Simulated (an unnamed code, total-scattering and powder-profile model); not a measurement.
# CdPbCl6: G(r) from the structure

Space group R-3 (no. 148), a = 6.3677 Å, c = 17.5242 Å.

```csv
site,atom,x,y,z
3a,Pb,0,0,0
3b,Cd,1/3,2/3,1/6
18f,Cl,0.9918,0.6650,0.0833
```

The structure is made up (other elements in a known structure type) and was relaxed with DFT (PBEsol) in that symmetry; it need not be stable.

Simulated PDF in the usual small-box form: Gaussian pair peaks weighted by bi bj/⟨b⟩² (atomic numbers for X-rays), the baseline −4πρ₀r, resolution damping and a Fourier cut at Qmax. Settings: X-ray weights (bi = Z), Uiso Pb 0.0093, Cd 0.0088, Cl 0.0136 Å², Qmax 30 Å⁻¹, Qdamp 0.006 Å⁻¹, Qbroad 0.01 Å⁻¹, δ₂ 1 Å², r up to 8.0 Å.

Q: Where are the maxima of G(r), and which pairs make the first ones?

| maximum (Å) | G (Å⁻²) | heaviest pairs near it |
| --- | --- | --- |
| 2.58 | 3.0 | Pb–Cl 2.564 Å, 6 per Pb on average; Cd–Cl 2.616 Å, 6 per Cd on average |
| 3.63 | 0.2 | Cl–Cl 3.556 to 3.758 Å, 12 per Cl on average |

Weights bi bj/⟨b⟩² an atom pair: Pb–Pb 8.00, Pb–Cd 4.68, Pb–Cl 1.66, Cd–Cd 2.74, Cd–Cl 0.97, Cl–Cl 0.34.

Maxima of clear prominence from the shortest distance on, r in Å (G in Å⁻²): 2.58 (3.0), 3.63 (0.2), 4.70 (4.3), 5.82 (1.1), 6.34 (2.9), 6.95 (2.4), 7.85 (1.5).

r (Å), G (Å⁻²) and a bar:
```
     0.90      -0.44 ########
     1.00      -0.49 ########
     1.10      -0.54 ########
     1.20      -0.59 ########
     1.30      -0.64 #######
     1.40      -0.69 #######
     1.50      -0.73 #######
     1.60      -0.78 #######
     1.70      -0.83 #######
     1.80      -0.88 ######
     1.90      -0.93 ######
     2.00      -0.98 ######
     2.10      -1.02 ######
     2.20      -0.97 ######
     2.30      -0.54 ########
     2.40       0.69 ##############
     2.50       2.41 #####################
     2.60       3.00 ########################
     2.80      -0.05 ##########
     2.90      -1.08 #####
     3.00      -1.42 ####
     3.10      -1.50 ####
     3.20      -1.51 ####
     3.30      -1.37 ####
     3.40      -0.95 ######
     3.50      -0.29 #########
     3.60       0.19 ###########
     3.70       0.07 ###########
     3.80      -0.58 ########
     3.90      -1.29 #####
     4.00      -1.73 ###
     4.10      -1.86 ##
     4.20      -1.65 ###
     4.30      -0.94 ######
     4.40       0.24 ###########
     4.50       1.75 ##################
     4.60       3.45 ##########################
     4.70       4.32 ##############################
     4.80       3.32 #########################
     4.90       1.32 ################
     5.00      -0.31 #########
     5.10      -1.22 #####
     5.20      -1.71 ###
     5.30      -2.07 #
     5.40      -2.29 
     5.50      -2.08 #
     5.60      -1.15 #####
     5.70       0.24 ###########
     5.80       1.09 ###############
     5.90       0.81 ##############
     6.00       0.25 ###########
     6.10       0.42 ############
     6.30       2.78 #######################
     6.40       2.48 ######################
     6.50       0.41 ############
     6.60      -1.36 ####
     6.70      -1.24 #####
     6.80       0.51 #############
     6.90       2.14 ####################
     7.00       2.24 #####################
     7.10       1.24 ################
     7.20      -0.07 ##########
     7.30      -1.32 ####
     7.40      -1.95 ##
     7.50      -1.71 ###
     7.60      -0.81 #######
     7.70       0.37 ############
     7.80       1.37 #################
     7.90       1.28 ################
     8.00      -0.16 ##########
```

Partial contributions at the maxima (each with its share of the baseline):

| r (Å) | Pb-Pb | Pb-Cd | Pb-Cl | Cd-Cd | Cd-Cl | Cl-Cl |
| --- | --- | --- | --- | --- | --- | --- |
| 2.60 | -0.2 | -0.2 | 2.3 | -0.1 | 1.4 | -0.2 |
| 3.60 | -0.2 | -0.3 | -0.5 | -0.1 | -0.3 | 1.6 |
| 4.70 | -0.3 | 4.2 | 0.7 | -0.1 | 0.2 | -0.4 |
| 5.80 | -0.4 | -0.4 | 1.4 | -0.1 | 0.9 | -0.3 |
| 6.30 | 2.1 | -0.5 | -0.4 | 0.7 | -0.2 | 1.1 |
| 7.00 | 1.5 | -0.5 | 0.2 | 0.5 | 0.1 | 0.3 |
| 7.80 | -0.5 | 1.3 | 0.9 | -0.2 | 0.5 | -0.7 |

Run time: 15 s on 4 threads of Intel Xeon at 2.60GHz (Ice Lake), shared host (unnamed code, cell relaxation, PBEsol, CdPbCl6, 8 atoms, k-mesh 5×5×5, cutoff 420 eV).

[Logs are printed without paths, hosts, clocks, repeated set-up lines and the standing remarks that a program may print on its own settings, such as how far it seeks lower states.]

[A formula made up here can match a known compound.]
